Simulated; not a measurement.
# TlBr (model cell, started as wurtzite): the cell at rest

Task: relax TlBr (model cell, started as wurtzite) tightly.

Program: an electronic-structure code. Level of theory: DFT PBEsol, scalar-relativistic, plane waves, PAW; PAW set soft_1. Results are calculated unless marked as measured.

The structure was built from a prototype and need not be the compound's stable phase.

### Step 1. The starting structure

The structure is hexagonal, space group P6_3mc (No. 186). The conventional cell has a = 5.311 Å, b = 5.311 Å, c = 8.673 Å, α = 90.00°, β = 90.00°, γ = 120.00°. Nearest to Tl lie 4 Br at 3.25 Å. Br has 4 Tl at 3.25 Å nearest. Farther neighbours and most contacts between anions are not listed.

### Step 2. A coarse first look

A quick single point on a coarse mesh tells whether the cell has a gap and how far it is from rest, which sets the k mesh and smearing that follow.

File input.yaml:

```yaml
crystal:
  lattice:
    - [5.31115, 0.0, 0.0]
    - [-2.65557, 4.59959, 0.0]
    - [0.0, 0.0, 8.6731]
  atoms:
    - { symbol: Tl, position: [0.333333, 0.666667, 0.0] }
    - { symbol: Tl, position: [0.666667, 0.333333, 0.5] }
    - { symbol: Br, position: [0.333333, 0.666667, 0.375] }
    - { symbol: Br, position: [0.666667, 0.333333, 0.875] }
kpoints:
  mp_grid: { grid: [6, 6, 2] }
hamiltonian:
  xc: pbesol
  pseudopotentials: { kind: paw, paw: { folder: soft_1 }, xc_functional: pbe }
scf:
  occupations: { method: gaussian, width: 0.1 }
output:
  forces: true
  stress: true
  eigenvalues: true
```

On the command line:

```
> dft run input.yaml --threads 4 --pin off --max-ram 10240MiB --backend cpu --events-out ev --progress --plain --runs-dir out
```

Numbers of over 12 decimals in the logs are rounded to 6 here.

Log:

```text
[...]
--- Band table (eV; the first three rows and the last of 14) ---
  k-point 0: bands = [... 16 lower, -0.4758, -0.4648, -0.4648, -0.1260, 4.7139, 5.0695, 5.0695, 5.1765]
  k-point 1: bands = [... 16 lower, -0.5574, -0.5574, -0.2012, -0.2012, 4.4859, 4.4859, 5.2711, 5.2711]
  k-point 2: bands = [... 16 lower, -0.5226, -0.5091, -0.2960, 0.2330, 4.5594, 4.7778, 5.1855, 5.1917]
  k-point 13: bands = [... 16 lower, -0.7394, -0.7394, 0.4533, 0.4533, 4.4007, 4.4007, 5.0608, 5.0608]
[key lines of the parts left out:]
SCF converged after 8 iterations
Free energy (F): -28070.933286 eV
Fermi energy:    2.334945 eV
P = ⅓ Tr σ = -0.9200 GPa (-9.200 kbar)
```

It took 1.8 s on 4 threads of Arm Neoverse V1, shared host; peak memory 0.4 GiB; 5.5 s of CPU time.

A gap read on the k-mesh alone can miss the band edges.

Numbers from this step:

* pressure: -0.9200 GPa
* gap on the k-mesh: 3.413 eV
* volume per atom: 52.97 Å³
* direct gap on mesh: 3.628 eV

The coarse mesh shows a gap of 3.41 eV and a pressure of -0.9 GPa.

### Step 3. Bringing the structure to rest

Harmonic phonons are second derivatives at a point where the forces vanish, and they are wanted at zero stress, so atoms and cell are relaxed first.

input.yaml, the sections that differ from step 2:

```yaml
kpoints:
  mp_grid: { grid: [6, 6, 4] }
scf:
  occupations: { method: gaussian, width: 0.02 }
output:
  forces: true
  stress: true
  eigenvalues: true
  write_density: true
  write_potential: true
  elf: true
  volumetric_format: npy
relax:
  adjacent_minimum: "off"
  f_tol: 0.005
  max_steps: 80
  cell: { stress_tol: 0.05 }
# crystal, hamiltonian: as in step 2
```

Log:

```text
[...]
Crystal: 4 atoms, lattice volume = 211.876 Å³
Basis set: ecut = 420 eV, 4091 PW (Γ), exchange–correlation on 72×72×120 points (8 copies of the dense FFT grid, shifted against one another)
Bands: 24, of which v1, the nominal top of the filled ones, is band 20 counted from 1 (19 counted from 0)
Symmetry: 12 space group operations
[...]
k-points: 21 of 144 (time reversal used)
[...]
SCF iter   1: F=—  HF=-28071.715927 eV  |F-HF|=—  |Δ(HF+E_count)|=         —  Δρ=2.31e-2  dr2=2.19e0  ethr=3.10e-3  ⟨swp⟩=6.4  Hψ=2165  notcnv=0
[...]
SCF iter   8: F=-28070.933354 eV  HF=-28070.933354 eV  |F-HF|=7.13e-8  |Δ(HF+E_count)|=   2.62e-6  Δρ=1.68e-6  dr2=1.19e-8  ethr=2.50e-10  ⟨swp⟩=11.7  Hψ=4164  notcnv=0
SCF 1 converged in 8 iterations: F = -28070.933354 eV  dr2 = 1.19e-8
[...]
relax step   1: F+E_penalty+E_count = -28070.93335401 eV  Δ(F+E_penalty+E_count) = +0.000e0 eV  max|allowed force component| = 9.590e-3 eV/Å  Δτ_max = 0.0000 Å  P = -0.920 GPa  Ω = 211.876 Å³  (8 SCF iters, dr2 threshold 1.00e-7 eV, accepted)
Crystal: 4 atoms, lattice volume = 203.126 Å³
Basis set: ecut = 420 eV, 3995 PW (Γ), exchange–correlation on 72×72×120 points (8 copies of the dense FFT grid, shifted against one another)
[...]
iter 1 solved again at ethr=1.85e-5 eV; its pass at ethr=3.10e-3 eV (dr2=7.40e-3 eV) is discarded
[...]
SCF iter   6: F=-28070.973877 eV  HF=-28070.973877 eV  |F-HF|=1.94e-7  |Δ(HF+E_count)|=   1.42e-6  Δρ=3.42e-6  dr2=3.35e-8  ethr=1.00e-9  ⟨swp⟩=11.0  Hψ=4062  notcnv=0
SCF 2 converged in 6 iterations: F = -28070.973877 eV  dr2 = 3.35e-8
relax step   2: F+E_penalty+E_count = -28070.97387709 eV  Δ(F+E_penalty+E_count) = -4.052e-2 eV  max|allowed force component| = 5.182e-3 eV/Å  Δτ_max = 0.0048 Å  P = -0.515 GPa  Ω = 203.126 Å³  energy of the carried Pulay correction = +3.120e-4 eV  (6 SCF iters, dr2 threshold 4.00e-7 eV, accepted)
Crystal: 4 atoms, lattice volume = 192.785 Å³
Basis set: ecut = 420 eV, 3765 PW (Γ), exchange–correlation on 72×72×120 points (8 copies of the dense FFT grid, shifted against one another)
[...]
SCF iter   6: F=-28070.989396 eV  HF=-28070.989395 eV  |F-HF|=3.37e-7  |Δ(HF+E_count)|=   2.96e-6  Δρ=4.41e-6  dr2=6.75e-8  ethr=1.00e-9  ⟨swp⟩=11.2  Hψ=4109  notcnv=0
SCF 3 converged in 6 iterations: F = -28070.989396 eV  dr2 = 6.75e-8
relax step   3: F+E_penalty+E_count = -28070.98939566 eV  Δ(F+E_penalty+E_count) = -1.552e-2 eV  max|allowed force component| = 1.039e-2 eV/Å  Δτ_max = 0.0071 Å  P = +0.120 GPa  Ω = 192.785 Å³  energy of the carried Pulay correction = +6.982e-4 eV  (6 SCF iters, dr2 threshold 4.00e-7 eV, accepted)
[... from here on, the SCF cycles and remarks between the steps are left out ...]
relax step   4: F+E_penalty+E_count = -28070.99210402 eV  Δ(F+E_penalty+E_count) = -2.708e-3 eV  max|allowed force component| = 1.157e-2 eV/Å  Δτ_max = 0.0132 Å  P = +0.079 GPa  Ω = 193.205 Å³  energy of the carried Pulay correction = +6.821e-4 eV  (5 SCF iters, dr2 threshold 7.35e-8 eV, accepted)
relax step   5: F+E_penalty+E_count = -28070.99889340 eV  Δ(F+E_penalty+E_count) = -6.789e-3 eV  max|allowed force component| = 9.327e-3 eV/Å  Δτ_max = 0.0331 Å  P = +0.041 GPa  Ω = 193.016 Å³  energy of the carried Pulay correction = +6.893e-4 eV  (6 SCF iters, dr2 threshold 4.77e-8 eV, accepted)
relax step   6: F+E_penalty+E_count = -28071.02656716 eV  Δ(F+E_penalty+E_count) = -2.767e-2 eV  max|allowed force component| = 3.746e-2 eV/Å  Δτ_max = 0.0835 Å  P = -0.187 GPa  Ω = 192.533 Å³  energy of the carried Pulay correction = +7.078e-4 eV  (6 SCF iters, dr2 threshold 4.91e-8 eV, accepted)
relax step   7: F+E_penalty+E_count = -28071.04665466 eV  Δ(F+E_penalty+E_count) = -2.009e-2 eV  max|allowed force component| = 4.106e-2 eV/Å  Δτ_max = 0.0479 Å  P = -0.021 GPa  Ω = 187.621 Å³  energy of the carried Pulay correction = +8.985e-4 eV  (5 SCF iters, dr2 threshold 4.00e-7 eV, accepted)
relax step   8: F+E_penalty+E_count = -28071.06783816 eV  Δ(F+E_penalty+E_count) = -2.118e-2 eV  max|allowed force component| = 6.349e-2 eV/Å  Δτ_max = 0.0389 Å  P = +0.028 GPa  Ω = 184.640 Å³  energy of the carried Pulay correction = +1.017e-3 eV  (5 SCF iters, dr2 threshold 4.00e-7 eV, accepted)
relax step   9: F+E_penalty+E_count = -28071.13680134 eV  Δ(F+E_penalty+E_count) = -6.896e-2 eV  max|allowed force component| = 1.276e-1 eV/Å  Δτ_max = 0.1072 Å  P = +0.077 GPa  Ω = 178.088 Å³  energy of the carried Pulay correction = +1.282e-3 eV  (6 SCF iters, dr2 threshold 4.00e-7 eV, accepted)
relax step  10: F+E_penalty+E_count = -28071.17905824 eV  Δ(F+E_penalty+E_count) = -4.226e-2 eV  max|allowed force component| = 7.320e-2 eV/Å  Δτ_max = 0.0984 Å  P = -0.013 GPa  Ω = 175.785 Å³  energy of the carried Pulay correction = +1.378e-3 eV  (5 SCF iters, dr2 threshold 4.00e-7 eV, accepted)
relax step  11: F+E_penalty+E_count = -28071.15430679 eV  Δ(F+E_penalty+E_count) = +2.475e-2 eV  max|allowed force component| = 7.796e-2 eV/Å  Δτ_max = 0.1427 Å  P = +0.933 GPa  Ω = 167.806 Å³  energy of the carried Pulay correction = +1.718e-3 eV  (6 SCF iters, dr2 threshold 4.00e-7 eV, rejected (line search))
relax step  12: F+E_penalty+E_count = -28071.20287808 eV  Δ(F+E_penalty+E_count) = -2.382e-2 eV  max|allowed force component| = 1.142e-2 eV/Å  Δτ_max = 0.0966 Å  P = +0.012 GPa  Ω = 174.357 Å³  energy of the carried Pulay correction = +1.438e-3 eV  (9 SCF iters, accepted)
relax step  13: F+E_penalty+E_count = -28071.20327368 eV  Δ(F+E_penalty+E_count) = -3.956e-4 eV  max|allowed force component| = 1.785e-3 eV/Å  Δτ_max = 0.0097 Å  P = +0.002 GPa  Ω = 174.528 Å³  energy of the carried Pulay correction = +1.431e-3 eV  (5 SCF iters, dr2 threshold 1.37e-8 eV, accepted)
Basis set: ecut = 420 eV, 3393 PW (Γ), exchange–correlation on 80×80×90 points (8 copies of the dense FFT grid, shifted against one another)
[...]
SCF iter   5: F=-28071.202954 eV  HF=-28071.202954 eV  |F-HF|=2.18e-11  |Δ(HF+E_count)|=  3.35e-10  Δρ=4.43e-8  dr2=7.13e-12  ethr=1.00e-12  ⟨swp⟩=6.0  Hψ=2512  notcnv=0
SCF 14 converged in 5 iterations: F = -28071.202954 eV  dr2 = 7.13e-12
relax step  14: F+E_penalty+E_count = -28071.20295446 eV  Δ(F+E_penalty+E_count) = +3.192e-4 eV  max|allowed force component| = 1.792e-3 eV/Å  Δτ_max = 0.0000 Å  P = +0.001 GPa  Ω = 174.528 Å³  stress off target by 1.35e-2 GPa  SCF on the basis re-selected at this cell (its energy is not comparable with the rows above)  (5 SCF iters)
basis re-selected at this cell: Δ(F+E_penalty+E_count) = +3.192e-4 eV, ΔP = -0.001 GPa vs the last step (what re-selecting the basis moved, of the pressure what is left beyond the Pulay correction that the steps carried, after the strain that the cell walked since its last selection, with what the two solves' SCF thresholds leave and, on support functions, any second-order correction that the steps lacked; it is no measure of the basis error at this ecutwfc). The dense FFT grid was sized anew with the basis: this SCF ran on 40×40×45 points, the steps before it on 36×36×60, so part of this shift can come from that change (see relax.cell in the input reference). [rest of the remark cut]
SCF converged after 5 iterations
Free energy (F): -28071.202954 eV
[...]
Internal energy: -28071.202954 eV  (E = F + TS)
E sigma→0 (E₀):  -28071.202954 eV
Fermi energy:    3.754936 eV
[...]
--- Forces (eV/Å), atoms counted from 1 ---
  atom   1  Tl    -0.00000000    -0.00000000    -0.00179157
  atom   2  Tl     0.00000000     0.00000000    -0.00179157
  atom   3  Br    -0.00000000    -0.00000000     0.00179170
  atom   4  Br     0.00000000     0.00000000     0.00179170
  max |Σ_I F_I| component: 2.68e-7 eV/Å
--- Stress (GPa, compression-positive) ---
        0.008770       0.000000       0.000000
        0.000000       0.008770      -0.000000
        0.000000      -0.000000      -0.013503
  P = ⅓ Tr σ = 0.0013 GPa (0.013 kbar)
--- Band table (eV; the first three rows and the last of 21) ---
  k-point 0: bands = [... 16 lower, 0.1998, 0.6661, 0.7225, 0.7225, 6.2998, 6.2998, 6.8805, 6.8805]
  k-point 1: bands = [... 16 lower, 0.3826, 0.6566, 0.6566, 1.2288, 6.2405, 6.2405, 6.6496, 6.6496]
  k-point 2: bands = [... 16 lower, 0.4795, 0.4795, 1.5376, 1.5376, 6.0734, 6.0734, 6.3147, 6.3147]
  k-point 20: bands = [... 16 lower, 0.9446, 0.9446, 2.3327, 2.3327, 5.1772, 5.1772, 6.9282, 6.9282]
--- Relaxed structure (13 steps of the walk, 12 accepted, 1 SCFs on fresh bases) ---
  F+E_penalty+E_count = -28071.20295446 eV   max|allowed force component| = 1.792e-3 eV/Å   (the final SCF, on the basis selected at the relaxed cell)
  cell:  # Å, volume = 174.5276 Å³
    - [5.549912, -3.0165250876892513e-6, 0]
    - [-2.774953, 4.806366, 0]
    - [0, 0, 6.542766]
  atoms:
    - { symbol: Tl, position: [0.333333, 0.666667, -0.062303] }
    - { symbol: Tl, position: [0.666667, 0.333333, 0.437697] }
    - { symbol: Br, position: [0.333333, 0.666667, 0.437303] }
    - { symbol: Br, position: [0.666667, 0.333333, 0.937303] }
```

Wall time 34 s (4 threads); peak memory 0.47 GiB; 2.2 min of CPU time.

Step by step:

```
step  energy less that of the first step (eV)  largest force component (eV/Å)  pressure (GPa)  volume (Å³)
   1                                   0.0000                          0.0096           -0.92       211.88
   2                                  -0.0405                          0.0052           -0.51       203.13
   3                                  -0.0560                          0.0104            0.12       192.79
   4                                  -0.0588                          0.0116            0.08       193.20
   5                                  -0.0655                          0.0093            0.04       193.02
   6                                  -0.0932                          0.0375           -0.19       192.53
   7                                  -0.1133                          0.0411           -0.02       187.62
   8                                  -0.1345                          0.0635            0.03       184.64
   9                                  -0.2034                          0.1276            0.08       178.09
  10                                  -0.2457                          0.0732           -0.01       175.79
  11                                  -0.2210                          0.0780            0.93       167.81
  12                                  -0.2695                          0.0114            0.01       174.36
  13                                  -0.2699                          0.0018            0.00       174.53
 14*                                  -0.2696                          0.0018            0.00       174.53
```

Relaxation steps marked * repeat the geometry before them on a plane-wave basis chosen anew for their cell, so energy and pressure can jump there. Relaxation step 11 was tried and not accepted.

The run keeps the 12 symmetry operations that it works with, so distortions that break them were not tested.

```
     cell as run  before  after   change
           a (Å)   5.311  5.550   +4.5 %
           b (Å)   5.311  5.550   +4.5 %
           c (Å)   8.673  6.543  -24.6 %
volume (Å³/atom)   52.97  43.63  -17.6 %
```

The atoms that moved most (Å, as changes of fractional coordinates times the final cell):

```
atom     dx     dy      dz  length
 Tl2  0.000  0.000  -0.408   0.408
 Br3  0.000  0.000   0.408   0.408
 Br4  0.000  0.000   0.408   0.408
 Tl1  0.000  0.000  -0.408   0.408
```

Final coordinates:

```cif
data_structure
_symmetry_space_group_name_H-M 'P 1'
_symmetry_Int_Tables_number 1
_cell_length_a 5.5499
_cell_length_b 5.5499
_cell_length_c 6.5428
_cell_angle_alpha 90.000
_cell_angle_beta 90.000
_cell_angle_gamma 120.000
_cell_volume 174.53
loop_
_atom_site_label
_atom_site_type_symbol
_atom_site_fract_x
_atom_site_fract_y
_atom_site_fract_z
_atom_site_occupancy
Tl1 Tl 0.33333 0.66667 0.93770 1
Tl2 Tl 0.66667 0.33333 0.43770 1
Br3 Br 0.33333 0.66667 0.43730 1
Br4 Br 0.66667 0.33333 0.93730 1
```

Numbers from this step:

| Quantity | Value |
| --- | --- |
| pressure | 0.001346 GPa |
| gap on the k-mesh | 2.845 eV |
| volume per atom | 43.63 Å³ |
| direct gap on mesh | 2.845 eV |

ELF in the ac plane at fractional y = 0.333, with atoms of Tl and Br within 0.2 Å of it. It is the smooth field of the valence electrons, not physical close to the nuclei.

Values, 17 rows by 15 columns, each cell a mean:
```
0.09 0.15 0.26 0.22 0.11 0.16 0.54 0.84 0.78 0.19 0.04 0.49 0.86 0.75 0.33
0.08 0.15 0.25 0.21 0.11 0.15 0.53 0.83 0.82 0.34 0.17 0.61 0.86 0.74 0.32
0.06 0.11 0.18 0.16 0.08 0.11 0.43 0.76 0.86 0.83 0.79 0.86 0.83 0.65 0.24
0.04 0.05 0.08 0.07 0.04 0.06 0.25 0.56 0.74 0.80 0.82 0.78 0.67 0.43 0.13
0.02 0.02 0.02 0.02 0.02 0.02 0.07 0.18 0.30 0.37 0.39 0.34 0.25 0.13 0.04
0.02 0.03 0.05 0.04 0.02 0.02 0.04 0.08 0.13 0.17 0.17 0.15 0.11 0.06 0.02
0.04 0.12 0.20 0.17 0.08 0.04 0.10 0.23 0.32 0.37 0.38 0.35 0.29 0.17 0.05
0.08 0.24 0.39 0.34 0.16 0.08 0.18 0.36 0.43 0.36 0.32 0.40 0.41 0.29 0.10
0.11 0.33 0.50 0.44 0.22 0.11 0.23 0.41 0.34 0.11 0.07 0.21 0.41 0.34 0.14
0.12 0.35 0.52 0.46 0.24 0.11 0.24 0.42 0.29 0.06 0.06 0.14 0.40 0.35 0.15
0.10 0.30 0.47 0.41 0.20 0.10 0.21 0.40 0.39 0.20 0.14 0.29 0.42 0.33 0.13
0.07 0.20 0.32 0.28 0.13 0.06 0.15 0.32 0.41 0.41 0.40 0.42 0.38 0.25 0.08
0.03 0.08 0.12 0.11 0.05 0.03 0.06 0.16 0.24 0.28 0.29 0.27 0.21 0.11 0.04
0.01 0.02 0.03 0.02 0.02 0.02 0.03 0.08 0.13 0.16 0.17 0.15 0.11 0.06 0.02
0.02 0.03 0.04 0.03 0.02 0.03 0.12 0.32 0.49 0.58 0.60 0.54 0.42 0.23 0.07
0.05 0.07 0.12 0.10 0.06 0.08 0.33 0.67 0.81 0.86 0.87 0.85 0.76 0.54 0.18
0.07 0.13 0.22 0.18 0.09 0.13 0.48 0.80 0.87 0.70 0.60 0.81 0.86 0.70 0.28
```
Columns run along a (5.5 Å), rows up along c (6.5 Å). Atoms in or near the plane, at fractional coordinates: Tl at (0.67, 0.44), Br at (0.67, 0.94).

Valence density in the ac plane at fractional y = 0.333, with atoms of Tl and Br within 0.2 Å of it. It is the smooth field of the valence electrons, not physical close to the nuclei.

Values in e/Å³, 17 rows by 15 columns, each cell a mean:
```
0.1 0.1 0.1 0.1 0.1 0.1 0.2 0.6 1.1 0.5 0.1 0.9 0.9 0.3 0.1
0.1 0.1 0.1 0.1 0.1 0.1 0.2 0.5 1.1 0.7 0.5 1.0 0.8 0.3 0.1
0.0 0.0 0.0 0.0 0.0 0.0 0.1 0.3 0.7 1.1 1.1 0.9 0.5 0.2 0.1
0.0 0.0 0.0 0.0 0.0 0.0 0.1 0.1 0.3 0.5 0.5 0.4 0.2 0.1 0.0
0.0 0.0 0.0 0.0 0.0 0.0 0.0 0.1 0.1 0.2 0.2 0.1 0.1 0.0 0.0
0.0 0.0 0.0 0.0 0.0 0.0 0.0 0.1 0.1 0.1 0.2 0.1 0.1 0.0 0.0
0.0 0.0 0.0 0.0 0.0 0.0 0.0 0.1 0.3 0.5 0.6 0.4 0.2 0.1 0.0
0.0 0.0 0.0 0.0 0.0 0.0 0.1 0.3 1.0 2.0 2.3 1.5 0.6 0.2 0.1
0.1 0.1 0.1 0.1 0.1 0.1 0.1 0.6 2.2 4.3 4.9 3.3 1.3 0.3 0.1
0.1 0.1 0.1 0.1 0.1 0.1 0.2 0.7 2.6 5.2 6.0 3.9 1.5 0.3 0.1
0.0 0.1 0.1 0.1 0.1 0.1 0.1 0.4 1.7 3.4 3.9 2.6 1.0 0.2 0.1
0.0 0.0 0.0 0.0 0.0 0.0 0.1 0.2 0.6 1.2 1.4 0.9 0.4 0.1 0.0
0.0 0.0 0.0 0.0 0.0 0.0 0.0 0.1 0.2 0.3 0.3 0.2 0.1 0.1 0.0
0.0 0.0 0.0 0.0 0.0 0.0 0.0 0.0 0.1 0.1 0.1 0.1 0.1 0.0 0.0
0.0 0.0 0.0 0.0 0.0 0.0 0.0 0.1 0.2 0.2 0.3 0.2 0.1 0.1 0.0
0.0 0.0 0.0 0.0 0.0 0.0 0.1 0.2 0.4 0.7 0.8 0.6 0.3 0.1 0.0
0.0 0.0 0.0 0.0 0.0 0.1 0.1 0.4 0.9 1.1 1.1 1.1 0.7 0.2 0.1
```
Columns run along a (5.5 Å), rows up along c (6.5 Å). Atoms in or near the plane, at fractional coordinates: Tl at (0.67, 0.44), Br at (0.67, 0.94).

Electrostatic potential energy in the ac plane at fractional y = 0.333, with atoms of Tl and Br within 0.2 Å of it. With pseudopotentials it is smooth inside the atoms' cores, unlike the true potential.

Ten even steps from '_' (-44 eV) to '@' (8 eV), each cell a mean:
```
@@@@@@@@@@@@@@%%..______++@@@@
@@@@@@@@@@@@@@%%::______++@@@@
@@@@@@@@@@@@@@@@**::::==%%@@@@
@@@@@@@@@@@@@@@@@@%%%%%%@@@@@@
@@@@@@@@@@@@@@@@@@@@@@@@@@@@@@
@@@@@@@@@@@@@@@@@@@@@@@@@@@@@@
@@@@@@@@@@@@@@@@%%######%%@@@@
@@@@@@@@@@@@@@%%++::::--##@@@@
@@@@@@@@@@@@@@##::____..==%%@@
@@@@@@@@@@@@@@**..__..__--%%@@
@@@@@@@@@@@@@@##--..__..++%%@@
@@@@@@@@@@@@@@%%**====++%%@@@@
@@@@@@@@@@@@@@@@@@%%%%%%@@@@@@
@@@@@@@@@@@@@@@@@@@@@@@@@@@@@@
@@@@@@@@@@@@@@@@@@@@@@@@@@@@@@
@@@@@@@@@@@@@@@@%%****##@@@@@@
@@@@@@@@@@@@@@%%==____::##@@@@
```
Columns run along a (5.5 Å; values clipped at the 3rd and 97th percentile), rows up along c (6.5 Å). Atoms in or near the plane, at fractional coordinates: Tl at (0.67, 0.44), Br at (0.67, 0.94).

In this step the volume went from 52.97 to 43.63 Å³/atom.

(Part 1 of 2 ends here.)

[Logs are printed without paths, hosts, clocks, repeated set-up lines and the standing remarks that a program may print on its own settings, such as how far it seeks lower states.]

[Hosts, paths, dates, database ids (printed as entryN), source tags and the programs' standing remarks are cut or masked in the printed files.]
